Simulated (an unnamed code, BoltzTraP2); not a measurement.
# Carriers in KLiI2 (invented, CuAu-ordered zincblende type), part 3 of 3

How do electrons and holes move in KLiI2 (invented, CuAu-ordered zincblende type)? Find the band edges, their curvature and the transport coefficients against doping.

unnamed code; DFT PBEsol, scalar-relativistic, plane waves, PAW.

So far, gap on the ground-state mesh (eV): step 2 (a first look on a coarse mesh) 3.97; step 3 (relaxing cell and atoms) 3.71; step 4 (relaxing cell and atoms, k-mesh 6×6×4, smearing width 0.02 eV) 3.70; step 7 (k-mesh 6×6×4, smearing width 0.01 eV, other band count) 3.70.

### 9. The same bands in BoltzTraP2

BoltzTraP2 reads the same dense bands, as an independent check.

This step: DFT PBEsol, scalar-relativistic, plane waves, PAW; rigid bands, constant relaxation time (BoltzTraP2 26.3.1).

Run with:

```console
> btp2 -vv -n 2 interpolate -m 10 -e -0.14 -E 0.14 boltztrap.boltztrap
> btp2 -vv -n 2 integrate interpolation.bt2 200:900:200
```

Numbers of over 12 decimals in the logs are rounded to 6 here.

The log of the run:

```text
[... loader messages cut ...]
INFO    │ successfully loaded a VASP calculation
INFO    │ Fermi energy: 0.111975
INFO    │ Number of independent second-order linear response tensors: 2
INFO    │ Nvalence (before BANDANA) = 46.0
INFO    │ BANDANA output
INFO    │ 17 -0.015809 0.00494148 True
INFO    │ 18 -0.00864989 0.016009 True
INFO    │ 19 0.00431918 0.024309 True
INFO    │ 20 0.017753 0.036447 True
INFO    │ 21 0.018144 0.044062 True
INFO    │ 22 0.026189 0.044062 True
INFO    │ 23 0.179888 0.251364 True
INFO    │ 24 0.212863 0.265787 True
INFO    │ 25 0.240519 0.288656 True
INFO    │ Nvalence (after BANDANA chops off low and high lying bands) = 12.0
INFO    │ there are 140 irreducible k points in the input
INFO    │ 1400 irreducible k points have been requested
INFO    │ 16 unique rotations
INFO    │ 22400 total k points in the sphere
INFO    │ 1669 irreducible k points have been generated
INFO    │ the interpolation took 0.12 s
INFO    │ about to save the results to <dir>
INFO    │ saving the results took 0.0661 s
INFO    │ successfully loaded a BT2 calculation
INFO    │ Fermi energy: 0.111975
INFO    │ sucessfully loaded interpolation.bt2
INFO    │ rebuilding the bands took 0.368 s
INFO    │ computing the DOS took 0.203 s
INFO    │ smoothing the DOS took 0.000752 s
INFO    │ Temperatures: [200. 400. 600. 800.]
INFO    │ Fermi level from DFT: 0.111975
INFO    │ Refined Fermi level: 0.112041
INFO    │ Intrinsic chemical potential for each T: [0.11204063 0.11204063 0.11204063 0.11204063]
INFO    │ Chemical potentials: [0.00748044 0.00779681 0.00811318 0.00842955 0.00874592 0.00906229
INFO    │  ...
INFO    │ computing the FD moments took 0.324 s
INFO    │ trace output file: interpolation.trace
INFO    │ conductivity/seebeck output file: interpolation.condtens
INFO    │ Hall coefficient output file: interpolation.halltens
INFO    │ JSON output file: interpolation.btj
```

Wall time 4.4 s (2 threads of Arm Neoverse V2, shared host); peak memory 0.63 GiB.

Resolved: 1.6 or more steps of the interpolation mesh to the thermal or Fermi wavevector, and some 400 points in the thermal shell; interpolated between the rows of .condtens and .halltens to the stated doping; y agrees with x. Transport, by row, the first 40 of 48 rows:

| T (K) | doping (cm^-3, + holes) | mu - E_VBM (eV) | S x (uV/K) | S z (uV/K) | sigma/tau x (1/(Ω m s)) | sigma/tau z (1/(Ω m s)) | kappa_e/tau x (W/(m K s)) | kappa_e/tau z (W/(m K s)) | R_H xyz, B along z (cm³/C) | resolved by the mesh |
| --- | --- | --- | --- | --- | --- | --- | --- | --- | --- | --- |
| 200 | -1.00e21 | 4.4 | -17.5 | -7.4 | 3.75e19 | 4.61e19 | 1.91e14 | 2.04e14 | -0.00638 | yes |
| 200 | -3.00e20 | 4.062 | -14.8 | -14.4 | 1.56e19 | 1.84e19 | 7.80e13 | 8.31e13 | -0.0211 | no |
| 200 | -1.00e20 | 3.883 | -36 | -35.8 | 6.14e18 | 6.80e18 | 3.03e13 | 3.18e13 | -0.0625 | no |
| 200 | -3.00e19 | 3.781 | -86.4 | -79.9 | 1.95e18 | 2.22e18 | 8.31e12 | 9.07e12 | -0.211 | no |
| 200 | -1.00e19 | 3.73 | -132.5 | -150.3 | 6.47e17 | 6.84e17 | 2.84e12 | 2.83e12 | -0.647 | no |
| 200 | -1.00e18 | 3.675 | -314.6 | -323.3 | 6.92e16 | 6.82e16 | 2.45e11 | 2.78e11 | -6.12 | no |
| 200 | 1.00e18 | 0.1056 | 717 | 678.7 | 9.28e15 | 7.29e14 | 2.29e10 | 2.26e9 | 4.11 | yes |
| 200 | 1.00e19 | 0.0658 | 518.7 | 480.9 | 9.27e16 | 7.25e15 | 2.30e11 | 2.29e10 | 0.412 | yes |
| 200 | 3.00e19 | 0.0467 | 424.3 | 387 | 2.77e17 | 2.15e16 | 6.88e11 | 6.88e10 | 0.138 | yes |
| 200 | 1.00e20 | 0.0251 | 321.4 | 286 | 9.12e17 | 6.86e16 | 2.28e12 | 2.29e11 | 0.0424 | yes |
| 200 | 3.00e20 | 0.0039 | 228.9 | 199.3 | 2.64e18 | 1.84e17 | 6.73e12 | 6.88e11 | 0.0151 | yes |
| 200 | 1.00e21 | -0.0241 | 131.5 | 127.4 | 7.72e18 | 4.53e17 | 2.13e13 | 2.23e12 | 0.00573 | yes |
| 400 | -1.00e21 | 4.396 | -18.6 | -15.7 | 3.81e19 | 4.40e19 | 3.71e14 | 4.14e14 | -0.00628 | yes |
| 400 | -3.00e20 | 4.058 | -36.5 | -38.9 | 1.57e19 | 1.78e19 | 1.49e14 | 1.69e14 | -0.0209 | yes |
| 400 | -1.00e20 | 3.878 | -73.6 | -74.8 | 6.12e18 | 6.66e18 | 5.36e13 | 5.91e13 | -0.0619 | yes |
| 400 | -3.00e19 | 3.769 | -142.9 | -140.8 | 1.91e18 | 2.10e18 | 1.55e13 | 1.70e13 | -0.211 | no |
| 400 | -1.00e19 | 3.708 | -220.8 | -223.9 | 6.41e17 | 6.98e17 | 5.13e12 | 5.33e12 | -0.639 | yes |
| 400 | -1.00e18 | 3.618 | -409.5 | -415.8 | 6.51e16 | 6.94e16 | 5.03e11 | 5.18e11 | -6.34 | yes |
| 400 | 1.00e18 | 0.2506 | 786.4 | 833.7 | 5.99e15 | 4.72e14 | 2.64e10 | 5.16e9 | 7.03 | yes |
| 400 | 1.00e19 | 0.1711 | 588.1 | 636 | 5.99e16 | 4.72e15 | 2.66e11 | 5.23e10 | 0.704 | yes |
| 400 | 3.00e19 | 0.1331 | 493.5 | 541.9 | 1.79e17 | 1.41e16 | 7.99e11 | 1.57e11 | 0.235 | yes |
| 400 | 1.00e20 | 0.0911 | 390 | 440 | 5.92e17 | 4.67e16 | 2.66e12 | 5.22e11 | 0.0714 | yes |
| 400 | 3.00e20 | 0.0517 | 296.1 | 350.4 | 1.73e18 | 1.37e17 | 7.98e12 | 1.55e12 | 0.0245 | yes |
| 400 | 1.00e21 | 0.0049 | 194.9 | 262.8 | 5.32e18 | 4.33e17 | 2.65e13 | 5.02e12 | 0.0081 | yes |
| 600 | -1.00e21 | 4.391 | -27 | -23.1 | 3.78e19 | 4.32e19 | 5.42e14 | 5.89e14 | -0.0063 | yes |
| 600 | -3.00e20 | 4.052 | -54.7 | -57.8 | 1.55e19 | 1.76e19 | 2.13e14 | 2.41e14 | -0.021 | yes |
| 600 | -1.00e20 | 3.868 | -104.6 | -106.5 | 5.97e18 | 6.54e18 | 7.38e13 | 8.26e13 | -0.0623 | yes |
| 600 | -3.00e19 | 3.748 | -185.9 | -186 | 1.87e18 | 2.05e18 | 2.16e13 | 2.39e13 | -0.21 | no |
| 600 | -1.00e19 | 3.673 | -271.7 | -273.1 | 6.30e17 | 6.88e17 | 7.11e12 | 7.73e12 | -0.632 | yes |
| 600 | -1.00e18 | 3.546 | -465.4 | -467.9 | 6.34e16 | 6.88e16 | 7.07e11 | 7.59e11 | -6.32 | yes |
| 600 | 1.00e18 | 0.4061 | 828.3 | 917.7 | 4.62e15 | 5.12e14 | 3.35e10 | 7.21e9 | 8.11 | yes |
| 600 | 1.00e19 | 0.2869 | 630 | 719.6 | 4.62e16 | 5.12e15 | 3.37e11 | 7.25e10 | 0.811 | yes |
| 600 | 3.00e19 | 0.23 | 535.4 | 625.1 | 1.38e17 | 1.54e16 | 1.01e12 | 2.17e11 | 0.271 | yes |
| 600 | 1.00e20 | 0.1673 | 431.9 | 522 | 4.59e17 | 5.12e16 | 3.38e12 | 7.23e11 | 0.0815 | yes |
| 600 | 3.00e20 | 0.109 | 337.7 | 429.2 | 1.36e18 | 1.54e17 | 1.02e13 | 2.15e12 | 0.0274 | yes |
| 600 | 1.00e21 | 0.0417 | 235.9 | 331 | 4.29e18 | 5.15e17 | 3.41e13 | 7.03e12 | 0.00846 | yes |
| 800 | -1.00e21 | 4.382 | -36.9 | -29.6 | 3.73e19 | 4.21e19 | 7.09e14 | 7.21e14 | -0.00636 | yes |
| 800 | -3.00e20 | 4.044 | -72.5 | -75.2 | 1.52e19 | 1.73e19 | 2.68e14 | 3.00e14 | -0.0211 | yes |
| 800 | -1.00e20 | 3.853 | -131.5 | -134 | 5.80e18 | 6.39e18 | 9.16e13 | 1.03e14 | -0.0627 | yes |
| 800 | -3.00e19 | 3.721 | -219.1 | -220.6 | 1.82e18 | 2.00e18 | 2.70e13 | 3.02e13 | -0.21 | yes |

Where its mesh resolves the carriers it lies within 1 µV/K of the own sums, in the mean over directions.

### 10. Outcome

- gap: 3.696 eV, indirect
- valence-band maximum: Z
- conduction-band minimum: Γ
- electron masses (mₑ): 0.374, 0.4, 0.4
- hole masses along [100], from the top branch down (mₑ): 14.1, 1.05
- hole masses along [001], from the top branch down (mₑ): 10.6, 10.6
- Seebeck coefficient at 300 K, n-type 1e19 cm⁻³ (x, y, z): -188, -188, -188 µV/K
- Seebeck coefficient at 300 K, p-type 1e19 cm⁻³ (x, y, z): 560, 560, 565 µV/K

In words: KLiI2 (invented, CuAu-ordered zincblende type) has an indirect gap of 3.70 eV at this level, from Z to Γ, with conductivity masses of 0.39 mₑ (from the curvature) for electrons and 5.6 mₑ (thermal average) for holes. The conduction valley is nearly isotropic. The valence top is 2-fold degenerate, so holes have several branches whose masses depend on direction. At 1e20 cm⁻³ and 300 K the power factor over τ is larger for holes, by a factor of 3.3; equal relaxation times are assumed, which favours heavy bands. BoltzTraP2 and the finer own interpolation differ by 0 µV/K in the median over 11 shared points, 1 at most. Between 1e17 and 1e18 cm⁻³ the Seebeck coefficient of holes falls by 198 µV/K, the (k/e) ln 10 = 198 µV/K a decade of a non-degenerate gas. At 300 K and 1e18 cm⁻³ the holes give a Lorenz number of 1.15e-8 V²/K², against 1.86e-8 for one parabolic band: bands that are flat along one direction or narrow against kT pull it down (1.49e-8 in two dimensions). Holes this heavy tend to trap themselves as small polarons, for which band transport fails. Holes in wide-gap halides tend to trap themselves and hop, and such crystals are hard to dope, so the p-type rows are formal. Semilocal functionals usually give gaps that are too small, and light masses that are too light along with them. Spin–orbit coupling is left out, which can shift and split bands of the heavier elements. The structure was built on a prototype and is not known to exist; its stability against other structures was not tested.

[Launcher and loader lines and one remark on files are left out of these logs.]

[Logs are printed without paths, hosts, clocks, repeated set-up lines and the standing remarks that a program may print on its own settings, such as how far it seeks lower states.]

[Hosts, paths, dates, database ids (printed as entryN), source tags and the programs' standing remarks are cut or masked in the printed files.]
